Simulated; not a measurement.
# H on Al(100): change of the work function, part 4 of 4

Aim: the work function of Al(100) at several coverages of H (hollow site), and the dipole that each adsorbate carries.

Plane-wave DFT, PBE, built-in PAW.

So far, work function, upper face (eV): step 2 (the clean slab) 4.29; step 3 (37 atoms, coverage 0.111 ML, cell 3x3) 4.27; step 4 (17 atoms, coverage 0.25 ML, cell 2x2) 4.20.

## 5. Adsorbate added, k-mesh 6×6×1, coverage 0.5 ML (continued)

The density of states has structure finer than the step of the table below, so its rows give means over 0.25 eV, whole bins alone (the curve runs from -8 to 1.98 eV). Peaks (eV: height): -4.390: 10.8, -3.280: 11.6, -1.050: 10.9, 0.270: 10.6, 0.510: 13.2, 0.840: 12.7, 1.320: 13.6.

Density of states against energy, zero at the Fermi level; means over each step:

energy (eV), density of states (states/eV a cell) and a bar from the least value:
```
    -7.75        1.8 
    -7.50        4.5 #########
    -7.25        3.4 #####
    -7.00        5.0 ###########
    -6.75        4.8 ##########
    -6.50        3.9 #######
    -6.25        3.6 ######
    -6.00        4.2 ########
    -5.75        4.0 #######
    -5.50        5.3 ############
    -5.25        4.1 ########
    -5.00        4.4 #########
    -4.75        5.0 ###########
    -4.50        6.3 ###############
    -4.25        8.2 #####################
    -4.00        3.4 #####
    -3.75        2.9 ####
    -3.50        3.5 ######
    -3.25        9.9 ###########################
    -3.00        6.2 ###############
    -2.75        3.9 #######
    -2.50        8.2 #####################
    -2.25        6.7 #################
    -2.00        5.8 ##############
    -1.75        6.4 ################
    -1.50        8.1 #####################
    -1.25        6.0 ##############
    -1.00        7.5 ###################
    -0.75        8.3 ######################
    -0.50        7.4 ###################
    -0.25        6.0 ##############
     0.00        6.6 ################
     0.25        6.3 ###############
     0.50        9.4 #########################
     0.75        7.7 ####################
     1.00        5.8 #############
     1.25       10.7 ##############################
     1.50        9.1 ########################
     1.75        5.3 ############
```

The relaxation took 3 steps and lowered the energy by 0.040 eV; the largest force on the free atoms ends at 0.019 eV/Å.

The covered face has 4.08 eV, -0.21 eV against the clean one; the bare back face has moved by +0.02 eV, a measure of how thin the slab is.

## 6. Adsorbate added, k-mesh 12×12×1, coverage 1 ML

System of this step: Al4H (H/Al(100)). The cell holds 5 atoms: 4 Al and 1 H. Cell: a = 2.864 Å, b = 2.864 Å, c = 24.686 Å, α = 90.0°, β = 90.0°, γ = 90.0°. Vacuum lies along c.

Another coverage, to see how the dipoles act on each other as their distance changes.

File input.yaml:

```yaml
crystal:
  lattice:
    - [2.8637824638, 0.0, 0.0]
    - [0.0, 2.8637824638, 0.0]
    - [0.0, 0.0, 24.6858901531]
  atoms:
    - { symbol: Al, position: [0.5, 0.5, 0.364580736] }
    - { symbol: Al, position: [0.0, 0.0, 0.4466114015] }
    - { symbol: Al, position: [0.5, 0.5, 0.5280073845] }
    - { symbol: Al, position: [0.0, 0.0, 0.6111138816] }
    - { symbol: H, position: [0.5, 0.5, 0.635419264] }
kpoints:
  mp_grid: { grid: [12, 12, 1] }
hamiltonian:
  xc: pbe
scf:
  occupations: { method: fermi_dirac, width: 0.1 }
  convergence: { dr2_threshold: 1.0e-08 }
efield:
  axis: 3
  dipole_correction: true
  ramp_position: 0.97
  ramp_width: 0.06
relax:
  f_tol: 0.02
  max_steps: 60
  constraints: [{ sites: [0, 1] }]
output:
  write_potential: true
  write_density: true
  volumetric_format: npy
```

On the command line:

```
> dft run input.yaml --threads 2 --pin off --max-ram 4096MiB --backend cpu --events-out ev --progress --plain --runs-dir out
```

Numbers of over 12 decimals in the logs are rounded to 6 here.

The log of the run:

```text
[...]
Crystal: 5 atoms, lattice volume = 202.455 Å³
Basis set: ecut = 420 eV, 3959 PW (Γ), exchange–correlation on 40×40×360 points (8 copies of the dense FFT grid, shifted against one another)
Bands: 12, of which v1, the nominal top of the filled ones, is band 7 counted from 1 (6 counted from 0)
Symmetry: 8 space group operations
[...]
--- Relaxed structure (4 steps of the walk, 4 accepted, 0 SCFs on fresh bases) ---
  F+E_penalty+E_count = -2164.54328152 eV   max|allowed force component| = 6.758e-3 eV/Å
  atoms:
    - { symbol: Al, position: [0.5, 0.5, 0.364581] }
    - { symbol: Al, position: [0.0, 0.0, 0.446611] }
    - { symbol: Al, position: [0.5, 0.5, 0.527437] }
    - { symbol: Al, position: [0, 0.0, 0.611047] }
    - { symbol: H, position: [0.5, 0.5, 0.641543] }
[key lines of the parts left out:]
SCF converged after 6 iterations
Free energy (F): -2164.543282 eV
Fermi energy:    0.018946 eV
Dipole field:    D = 0.013840 V/Å  (p = 0.015485 e·Å, saw-weighted, corrected)
Work function:   Φ+ = 3.9022 eV   Φ− = 4.2439 eV
```

Wall time 12 s (2 threads of Arm Neoverse V1, shared host); peak memory 0.39 GiB.

Step by step:

```
step  energy less that of the first step (eV)  largest force component (eV/Å)
   1                                   0.0000                          0.3112
   2                                  -0.0204                          0.1442
   3                                  -0.0250                          0.0509
   4                                  -0.0254                          0.0068
```

The run keeps the 8 symmetry operations that it works with, so distortions that break them were not tested.

The atoms that moved most (Å):

```
atom     dx     dy      dz  length
  H5  0.000  0.000   0.151   0.151
 Al3  0.000  0.000  -0.014   0.014
```

Final coordinates:

```
Al H
1.0
     2.86378    0.00000    0.00000
     0.00000    2.86378    0.00000
     0.00000    0.00000   24.68589
Al H
4 1
Direct
  0.50000 0.50000 0.36458
  0.00000 0.00000 0.44661
  0.50000 0.50000 0.52744
  0.00000 0.00000 0.61105
  0.50000 0.50000 0.64154
```

Running mean over 2.025 Å of the planar mean; the ramp of the sawtooth is left out. Electron's electrostatic potential energy less the Fermi level against z:

| z (Å) | electron's electrostatic potential energy less the Fermi level (eV) |
| --- | --- |
| 3.5 | 4.24 |
| 4.0 | 4.24 |
| 4.5 | 4.24 |
| 5.0 | 4.24 |
| 5.5 | 4.23 |
| 6.0 | 4.18 |
| 6.5 | 4.02 |
| 7.0 | 3.47 |
| 7.5 | 1.85 |
| 8.0 | -0.540 |
| 8.5 | -2.85 |
| 9.0 | -4.21 |
| 9.5 | -4.55 |
| 10.0 | -4.62 |
| 10.5 | -4.65 |
| 11.0 | -4.66 |
| 11.5 | -4.72 |
| 12.0 | -4.73 |
| 12.5 | -4.70 |
| 13.0 | -4.58 |
| 13.5 | -4.47 |
| 14.0 | -4.49 |
| 14.5 | -4.68 |
| 15.0 | -5.27 |
| 15.5 | -4.57 |
| 16.0 | -2.40 |
| 16.5 | 0.136 |
| 17.0 | 2.60 |
| 17.5 | 3.58 |
| 18.0 | 3.83 |
| 18.5 | 3.88 |
| 19.0 | 3.90 |
| 19.5 | 3.90 |
| 20.0 | 3.90 |
| 20.5 | 3.90 |
| 21.0 | 3.90 |
| 21.5 | 3.90 |

The relaxation took 4 steps and lowered the energy by 0.025 eV; the largest force on the free atoms ends at 0.0068 eV/Å.

The covered face has 3.90 eV, -0.39 eV against the clean one; the bare back face has moved by -0.06 eV, a measure of how thin the slab is.

## 7. Work function against coverage

This step: plane-wave DFT, PBE, built-in PAW; work function against coverage.

The runs are now put side by side.

This step gave:

```
work function of the clean face     : 4.293 eV
largest change of the work function : -0.3906 eV
```

The work function of the covered face by coverage:

```csv
coverage (adsorbates/nm²),work function of the covered face (eV)
0.00,4.29
1.35,4.27
3.05,4.20
6.10,4.08
12.19,3.90
```

The dipole per adsorbate comes from the change of the cell's dipole. Coverage, by row:

```csv
coverage (1/nm²),coverage (ML),work function (eV),change (eV),"dipole per adsorbate, positive end outwards (debye)",mean height of the added atoms over the highest substrate atom (Å)
1.355,0.1111,4.266,-0.02673,0.103,0.7179
3.048,0.25,4.2,-0.09257,0.096,0.7197
6.097,0.5,4.08,-0.2127,0.1,0.7197
12.19,1,3.902,-0.3906,0.072,0.7528
```

## 8. Summary of results

```yaml
work_function_of_the_clean_face: 4.29 eV
work_function_at_0p11_ml: 4.27 eV
work_function_at_0p25_ml: 4.20 eV
work_function_at_0p5_ml: 4.08 eV
work_function_at_1_ml: 3.90 eV
dipole_per_adsorbate_at_0p11_ml_positive_end_outwards: 0.10 D
```

**Reading.** At the lowest coverage H changes the work function of Al(100) by under 0.15 eV, within the error of so thin a slab; the largest change, -0.39 eV, comes at higher coverage. The slab has 4 layers, at the tabulated experimental lattice constant, one starting site was run, and quantum-size effects of a slab this thin can reach one or two tenths of an eV.

[Logs are printed without paths, hosts, clocks, repeated set-up lines and the standing remarks that a program may print on its own settings, such as how far it seeks lower states.]

[Hosts, paths, dates, database ids (printed as entryN), source tags and the programs' standing remarks are cut or masked in the printed files.]

[Maps of the electrostatic potential energy from the program leave out the sawtooth potential of an applied field or a dipole correction, so their vacuum need not be flat; planar profiles and work functions include it.]

[The density of states shown here was stored with 400 of the rows of the run's finer table, so its peaks can read low, often by over a quarter, or be missed, and its means over a window can be off by a tenth or more.]
